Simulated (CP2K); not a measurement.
# Core excitations of propylene carbonate, part 2 of 2

Wanted: line positions and strengths at the C K edge of propylene carbonate.

CP2K 2026.2; core excitations of propylene carbonate by linear-response TDDFT with core-valence separation.

So far. Step 2 (Relaxing the start structure): The optimisation converged. Bond lengths (Å): C1–C2 1.512, C2–C3 1.533, C2–O7 1.462, C3–O4 1.450, O4–C5 1.378, C5–O6 1.202, C5–O7 1.373, C–H 1.095 to 1.101.

## (4) GW2X correction, C K edge

Level of this step: core excitations by linear-response TDDFT with core-valence separation, all-electron GAPW, PBEh(45%), GW2X correction of the core level (CP2K).

Changed: GW2X switched on. The orbitals of the earlier run with this functional and basis are copied in, so most of the SCF is skipped.

run.inp

```
&GLOBAL
  PROJECT mol
  RUN_TYPE ENERGY
  PRINT_LEVEL LOW
  PREFERRED_DIAG_LIBRARY SCALAPACK
&END GLOBAL
&FORCE_EVAL
  &DFT
    BASIS_SET_FILE_NAME EMSL_BASIS_SETS
    POTENTIAL_FILE_NAME POTENTIAL
    AUTO_BASIS RI_XAS MEDIUM
    CHARGE 0
    &MGRID
      CUTOFF 300
      REL_CUTOFF 50
      NGRIDS 5
    &END MGRID
    &QS
      METHOD GAPW
    &END QS
    &POISSON
      PERIODIC NONE
      PSOLVER WAVELET
    &END POISSON
    &SCF
      SCF_GUESS RESTART
      EPS_SCF 1.0E-07
      MAX_SCF 60
    &END SCF
    &XC
      &XC_FUNCTIONAL
        &HYB_GGA_XC_PBEH
          _BETA 0.45
        &END HYB_GGA_XC_PBEH
      &END XC_FUNCTIONAL
      &HF
        FRACTION 0.45
        &MEMORY
          MAX_MEMORY 6000
        &END MEMORY
      &END HF
    &END XC
    &XAS_TDP
      &DONOR_STATES
        DEFINE_EXCITED BY_INDEX
        ATOM_LIST 1 2 3 5
        STATE_TYPES 1s 1s 1s 1s
        N_SEARCH 7
        LOCALIZE
      &END DONOR_STATES
      TAMM_DANCOFF T
      N_EXCITED 30
      GRID C 150 200
      &KERNEL
        RI_REGION 3
        &XC_FUNCTIONAL
          &HYB_GGA_XC_PBEH
            _BETA 0.45
          &END HYB_GGA_XC_PBEH
        &END XC_FUNCTIONAL
        &EXACT_EXCHANGE
          FRACTION 0.45
        &END EXACT_EXCHANGE
      &END KERNEL
      &GW2X
      &END GW2X
    &END XAS_TDP
    &LOCALIZE
    &END LOCALIZE
  &END DFT
  &SUBSYS
    &CELL
      ABC 13 13 13
      PERIODIC NONE
    &END CELL
    &TOPOLOGY
      &CENTER_COORDINATES
      &END CENTER_COORDINATES
    &END TOPOLOGY
    &COORD
      C     1.645085    0.058038    0.402571
      C     0.356833    0.148951   -0.384248
      C    -0.627541   -1.008274   -0.176709
      O    -1.930347   -0.373543   -0.214463
      C    -1.759887    0.975800    0.007241
      O    -2.659694    1.761285    0.144375
      O    -0.427266    1.303946    0.050718
      H     1.441414   -0.065379    1.474201
      H     2.252658    0.959841    0.260167
      H     2.232386   -0.804210    0.056097
      H     0.563142    0.296826   -1.456042
      H    -0.586514   -1.763687   -0.968790
      H    -0.500269   -1.489594    0.804880
    &END COORD
    &KIND C
      BASIS_SET aug-cc-pVDZ
      POTENTIAL ALL
    &END KIND
    &KIND O
      BASIS_SET aug-cc-pVDZ
      POTENTIAL ALL
    &END KIND
    &KIND H
      BASIS_SET aug-cc-pVDZ
      POTENTIAL ALL
    &END KIND
  &END SUBSYS
&END FORCE_EVAL
```

Command:

```console
OMP_NUM_THREADS=2 cp2k.psmp -i run.inp -o run.out
```

Numbers of over 12 decimals in the logs are rounded to 6 here.

The log of the run:

```text
 [... SCF ...]
 Total energy:                                              -381.374751
 [...]
  # Start of calculations for donor state of type 1s for atom   2 of kind C
    The following localized MO(s) have been associated with the donor state(s)
    based on the overlap with the components of a minimal STO basis:
                                             Spin   MO index     overlap(sum)
                                                1          5          0.99099
    The next best overlap for spin 1 is 0.00000 for MO with index    1
    Mulliken population analysis retricted to the associated MO(s) yields:
                                                  Spin  MO index     charge
                                                     1         5      0.991
    - GW2X correction for donor MO with spin  1 and MO index    5:
                             iteration                convergence (eV)
                                     1                       11.671116
                                     2                        1.328187
                                     3                        0.008520
      Final GW2X shift for this donor MO (eV):   6.076808
    Calculations done:
    First singlet XAS excitation energy (eV):                291.439380
    Ionization potentials for XPS (GW2X):                    294.588137
  # Start of calculations for donor state of type 1s for atom   3 of kind C
    The following localized MO(s) have been associated with the donor state(s)
    based on the overlap with the components of a minimal STO basis:
                                             Spin   MO index     overlap(sum)
                                                1          6          0.99314
    The next best overlap for spin 1 is 0.00000 for MO with index    1
    Mulliken population analysis retricted to the associated MO(s) yields:
                                                  Spin  MO index     charge
                                                     1         6      0.993
    - GW2X correction for donor MO with spin  1 and MO index    6:
                             iteration                convergence (eV)
                                     1                       11.497413
[...]
Final GW2X shift for this donor MO (eV):   6.305876
    Calculations done:
    First singlet XAS excitation energy (eV):                291.360440
    Ionization potentials for XPS (GW2X):                    294.585115
  # Computing the RI 3-center Exchange integrals for batch    2(/   2) of 2 atoms of kind: C
  # Start of calculations for donor state of type 1s for atom   1 of kind C
    The following localized MO(s) have been associated with the donor state(s)
    based on the overlap with the components of a minimal STO basis:
                                             Spin   MO index     overlap(sum)
                                                1          7          0.99052
    The next best overlap for spin 1 is 0.00000 for MO with index    1
    Mulliken population analysis retricted to the associated MO(s) yields:
                                                  Spin  MO index     charge
                                                     1         7      0.990
    - GW2X correction for donor MO with spin  1 and MO index    7:
                             iteration                convergence (eV)
[...]
Final GW2X shift for this donor MO (eV):   6.435931
    Calculations done:
    First singlet XAS excitation energy (eV):                290.432662
    Ionization potentials for XPS (GW2X):                    292.940865
  # Start of calculations for donor state of type 1s for atom   5 of kind C
    The following localized MO(s) have been associated with the donor state(s)
    based on the overlap with the components of a minimal STO basis:
                                             Spin   MO index     overlap(sum)
                                                1          4          1.00417
    The next best overlap for spin 1 is 0.00000 for MO with index    1
    Mulliken population analysis retricted to the associated MO(s) yields:
                                                  Spin  MO index     charge
                                                     1         4      1.005
    - GW2X correction for donor MO with spin  1 and MO index    4:
                             iteration                convergence (eV)
[...]
2                        1.093947
                                     3                        0.005272
      Final GW2X shift for this donor MO (eV):   6.707589
    Calculations done:
    First singlet XAS excitation energy (eV):                291.865397
    Ionization potentials for XPS (GW2X):                    297.734067
  !===========================================================================!
  !     End of TDDFPT driven X-rays absorption spectroscopy calculations      !
  !===========================================================================!
 ENERGY| Total FORCE_EVAL ( QS ) energy [hartree]           -379.601526
```

Wall time 47 s (2 threads of Arm Neoverse V1, shared host); peak memory 2.5 GiB.

The closing ENERGY line (-379.602 Ha) differs from the SCF total energy (-381.375 Ha); it is printed after the GW2X step and isn't used here.

Against PBEh(45%) in aug-cc-pVDZ, the leading lines move by +6.44 eV (C1, to 291.15), +6.08 eV (C2, to 291.44), +6.30 eV (C3, to 291.36) and +6.71 eV (C5, to 291.87).

| atom | GW2X shift (eV) | core ionisation energy (eV) | leading line (eV) | term value (eV) |
| --- | --- | --- | --- | --- |
| C1 | 6.44 | 292.94 | 291.15 | 1.79 |
| C2 | 6.08 | 294.59 | 291.44 | 3.15 |
| C3 | 6.31 | 294.59 | 291.36 | 3.23 |
| C5 | 6.71 | 297.73 | 291.87 | 5.86 |

## (5) Another functional, C K edge

Changed: functional from PBEh(45%) to PBE.

run.inp

```
&GLOBAL
  PROJECT mol
  RUN_TYPE ENERGY
  PRINT_LEVEL LOW
  PREFERRED_DIAG_LIBRARY SCALAPACK
&END GLOBAL
&FORCE_EVAL
  &DFT
    BASIS_SET_FILE_NAME EMSL_BASIS_SETS
    POTENTIAL_FILE_NAME POTENTIAL
    AUTO_BASIS RI_XAS MEDIUM
    CHARGE 0
    &MGRID
      CUTOFF 300
      REL_CUTOFF 50
      NGRIDS 5
    &END MGRID
    &QS
      METHOD GAPW
    &END QS
    &POISSON
      PERIODIC NONE
      PSOLVER WAVELET
    &END POISSON
    &SCF
      SCF_GUESS ATOMIC
      EPS_SCF 1.0E-07
      MAX_SCF 60
    &END SCF
    &XC
      &XC_FUNCTIONAL
        &PBE
        &END PBE
      &END XC_FUNCTIONAL
    &END XC
    &XAS_TDP
      &DONOR_STATES
        DEFINE_EXCITED BY_INDEX
        ATOM_LIST 1 2 3 5
        STATE_TYPES 1s 1s 1s 1s
        N_SEARCH 7
        LOCALIZE
      &END DONOR_STATES
      TAMM_DANCOFF T
      N_EXCITED 30
      GRID C 150 200
      &KERNEL
        RI_REGION 3
        &XC_FUNCTIONAL
          &PBE
          &END PBE
        &END XC_FUNCTIONAL
      &END KERNEL
    &END XAS_TDP
    &LOCALIZE
    &END LOCALIZE
  &END DFT
  &SUBSYS
    &CELL
      ABC 13 13 13
      PERIODIC NONE
    &END CELL
    &TOPOLOGY
      &CENTER_COORDINATES
      &END CENTER_COORDINATES
    &END TOPOLOGY
    &COORD
      C     1.645085    0.058038    0.402571
      C     0.356833    0.148951   -0.384248
      C    -0.627541   -1.008274   -0.176709
      O    -1.930347   -0.373543   -0.214463
      C    -1.759887    0.975800    0.007241
      O    -2.659694    1.761285    0.144375
      O    -0.427266    1.303946    0.050718
      H     1.441414   -0.065379    1.474201
      H     2.252658    0.959841    0.260167
      H     2.232386   -0.804210    0.056097
      H     0.563142    0.296826   -1.456042
      H    -0.586514   -1.763687   -0.968790
      H    -0.500269   -1.489594    0.804880
    &END COORD
    &KIND C
      BASIS_SET aug-cc-pVDZ
      POTENTIAL ALL
    &END KIND
    &KIND O
      BASIS_SET aug-cc-pVDZ
      POTENTIAL ALL
    &END KIND
    &KIND H
      BASIS_SET aug-cc-pVDZ
      POTENTIAL ALL
    &END KIND
  &END SUBSYS
&END FORCE_EVAL
```

The log of the run:

```text
 [... SCF ...]
 Total energy:                                              -381.347232
 [...]
  # Start of calculations for donor state of type 1s for atom   2 of kind C
    The following localized MO(s) have been associated with the donor state(s)
    based on the overlap with the components of a minimal STO basis:
                                             Spin   MO index     overlap(sum)
                                                1          5          0.98669
[...]
Mulliken population analysis retricted to the associated MO(s) yields:
                                                  Spin  MO index     charge
                                                     1         4      1.009
    Calculations done:
    First singlet XAS excitation energy (eV):                272.927384
  !===========================================================================!
  !     End of TDDFPT driven X-rays absorption spectroscopy calculations      !
  !===========================================================================!
 ENERGY| Total FORCE_EVAL ( QS ) energy [hartree]           -381.347232
```

Elapsed: 70 s, on 2 threads; peak memory 1.3 GiB.

Against PBEh(45%) in aug-cc-pVDZ, the leading line moves by -13.88 eV, to 271.18 eV; the strength of C3's goes from 0.0442 to 0.0040, so the two may not be the same state. For C1, C2 and C5 the rule picks another line of the list in the two runs, so no shift is given. The next line of C3 over the strength cut lies 0.20 eV higher, against 0.71.

## (6) Another basis, C K edge

Changed: basis from aug-cc-pVDZ to pc-1.

run.inp

```
&GLOBAL
  PROJECT mol
  RUN_TYPE ENERGY
  PRINT_LEVEL LOW
  PREFERRED_DIAG_LIBRARY SCALAPACK
&END GLOBAL
&FORCE_EVAL
  &DFT
    BASIS_SET_FILE_NAME EMSL_BASIS_SETS
    POTENTIAL_FILE_NAME POTENTIAL
    AUTO_BASIS RI_XAS MEDIUM
    CHARGE 0
    &MGRID
      CUTOFF 300
      REL_CUTOFF 50
      NGRIDS 5
    &END MGRID
    &QS
      METHOD GAPW
    &END QS
    &POISSON
      PERIODIC NONE
      PSOLVER WAVELET
    &END POISSON
    &SCF
      SCF_GUESS ATOMIC
      EPS_SCF 1.0E-07
      MAX_SCF 60
    &END SCF
    &XC
      &XC_FUNCTIONAL
        &HYB_GGA_XC_PBEH
          _BETA 0.45
        &END HYB_GGA_XC_PBEH
      &END XC_FUNCTIONAL
      &HF
        FRACTION 0.45
        &MEMORY
          MAX_MEMORY 6000
        &END MEMORY
      &END HF
    &END XC
    &XAS_TDP
      &DONOR_STATES
        DEFINE_EXCITED BY_INDEX
        ATOM_LIST 1 2 3 5
        STATE_TYPES 1s 1s 1s 1s
        N_SEARCH 7
        LOCALIZE
      &END DONOR_STATES
      TAMM_DANCOFF T
      N_EXCITED 30
      GRID C 150 200
      &KERNEL
        RI_REGION 3
        &XC_FUNCTIONAL
          &HYB_GGA_XC_PBEH
            _BETA 0.45
          &END HYB_GGA_XC_PBEH
        &END XC_FUNCTIONAL
        &EXACT_EXCHANGE
          FRACTION 0.45
        &END EXACT_EXCHANGE
      &END KERNEL
    &END XAS_TDP
    &LOCALIZE
    &END LOCALIZE
  &END DFT
  &SUBSYS
    &CELL
      ABC 13 13 13
      PERIODIC NONE
    &END CELL
    &TOPOLOGY
      &CENTER_COORDINATES
      &END CENTER_COORDINATES
    &END TOPOLOGY
    &COORD
      C     1.645085    0.058038    0.402571
      C     0.356833    0.148951   -0.384248
      C    -0.627541   -1.008274   -0.176709
      O    -1.930347   -0.373543   -0.214463
      C    -1.759887    0.975800    0.007241
      O    -2.659694    1.761285    0.144375
      O    -0.427266    1.303946    0.050718
      H     1.441414   -0.065379    1.474201
      H     2.252658    0.959841    0.260167
      H     2.232386   -0.804210    0.056097
      H     0.563142    0.296826   -1.456042
      H    -0.586514   -1.763687   -0.968790
      H    -0.500269   -1.489594    0.804880
    &END COORD
    &KIND C
      BASIS_SET pc-1
      POTENTIAL ALL
    &END KIND
    &KIND O
      BASIS_SET pc-1
      POTENTIAL ALL
    &END KIND
    &KIND H
      BASIS_SET pc-1
      POTENTIAL ALL
    &END KIND
  &END SUBSYS
&END FORCE_EVAL
```

The log of the run:

```text
 [... SCF ...]
 Total energy:                                              -381.234054
 [...]
  # Start of calculations for donor state of type 1s for atom   2 of kind C
    The following localized MO(s) have been associated with the donor state(s)
    based on the overlap with the components of a minimal STO basis:
                                             Spin   MO index     overlap(sum)
                                                1          5          0.99788
[...]
Mulliken population analysis retricted to the associated MO(s) yields:
                                                  Spin  MO index     charge
                                                     1         4      1.001
    Calculations done:
    First singlet XAS excitation energy (eV):                284.957735
  !===========================================================================!
  !     End of TDDFPT driven X-rays absorption spectroscopy calculations      !
  !===========================================================================!
 ENERGY| Total FORCE_EVAL ( QS ) energy [hartree]           -381.234054
```

Run time: 52 s. Hardware: 2 threads; peak memory 1.3 GiB.

Against PBEh(45%) in aug-cc-pVDZ, the leading lines move by -0.32 eV (C2, to 285.04), -0.23 eV (C3, to 284.83) and -0.20 eV (C5, to 284.96); the strength of C2's goes from 0.0519 to 0.0595. For C1 the rule picks another line of the list in the two runs, so no shift is given. The next line of C2 over the strength cut lies 1.11 eV higher, against 0.68.

| atom | energy (eV) | states | strength, one atom |
| --- | --- | --- | --- |
| C1 (bonded to C and 3 H) | 284.36 | 1 | 0.0149 |
|  | 284.93 | 1 | 0.0339 |
|  | 285.09 | 1 | 0.0332 |
|  | 285.62 | 1 | 0.0102 |
| C2 (bonded to 2 C, O and H) | 285.04 | 1 | 0.0595 |
|  | 286.15 | 1 | 0.0258 |
|  | 287.12 | 1 | 0.0105 |
|  | 287.69 | 1 | 0.0129 |
| C3 (bonded to C, O and 2 H) | 284.83 | 1 | 0.0521 |
|  | 286.02 | 1 | 0.0204 |
|  | 286.31 | 1 | 0.0366 |
|  | 287.15 | 1 | 0.0043 |
| C5 (bonded to 3 O) | 284.96 | 1 | 0.0906 |
|  | 289.60 | 1 | 0.0042 |
|  | 290.38 | 1 | 0.0100 |
|  | 290.94 | 1 | 0.0142 |

## (7) The C K edge level by level

| level | exact exchange (%) | C1 (eV) | C2 (eV) | C3 (eV) | C5 (eV) |
| --- | --- | --- | --- | --- | --- |
| PBE | 0 | 270.46 | 272.37* | 271.18 | 273.91* |
| PBEh(45%) | 45 | 284.71* | 285.36 | 285.06 | 285.16 |
| PBEh(45%) + GW2X | 45 | 291.15* | 291.44 | 291.36 | 291.87 |

Leading lines; a star marks one with a weaker line over the strength cut below it.

## (8) Outcome

* C 1s ionisation energy, PBEh(45%) + GW2X: C1 292.94, C2 294.59, C3 294.59 and C5 297.73 eV
* C K edge, leading lines, PBEh(45%) + GW2X: C1 291.15 eV, C2 291.44 eV, C3 291.36 eV and C5 291.87 eV

At PBEh(45%) + GW2X the leading lines run from C1 (bonded to C and 3 H) to C5 (bonded to 3 O) over 0.72 eV. Lines are vertical, at one geometry, with no vibrational structure. GW2X ionisation energies and lines can be off by 1 to 2 eV either way, and a good line position may hide errors that cancel. These values hold no scalar relativity, about 0.1 eV for C 1s. Rydberg lines, and the discretised continuum above threshold, depend on the basis and the box.

[Banner, clock and machine lines of the logs are left out without a mark of their own.]

[Logs are printed without paths, hosts, clocks, repeated set-up lines and the standing remarks that a program may print on its own settings, such as how far it seeks lower states.]

[Hosts, paths, dates, database ids (printed as entryN), source tags and the programs' standing remarks are cut or masked in the printed files.]
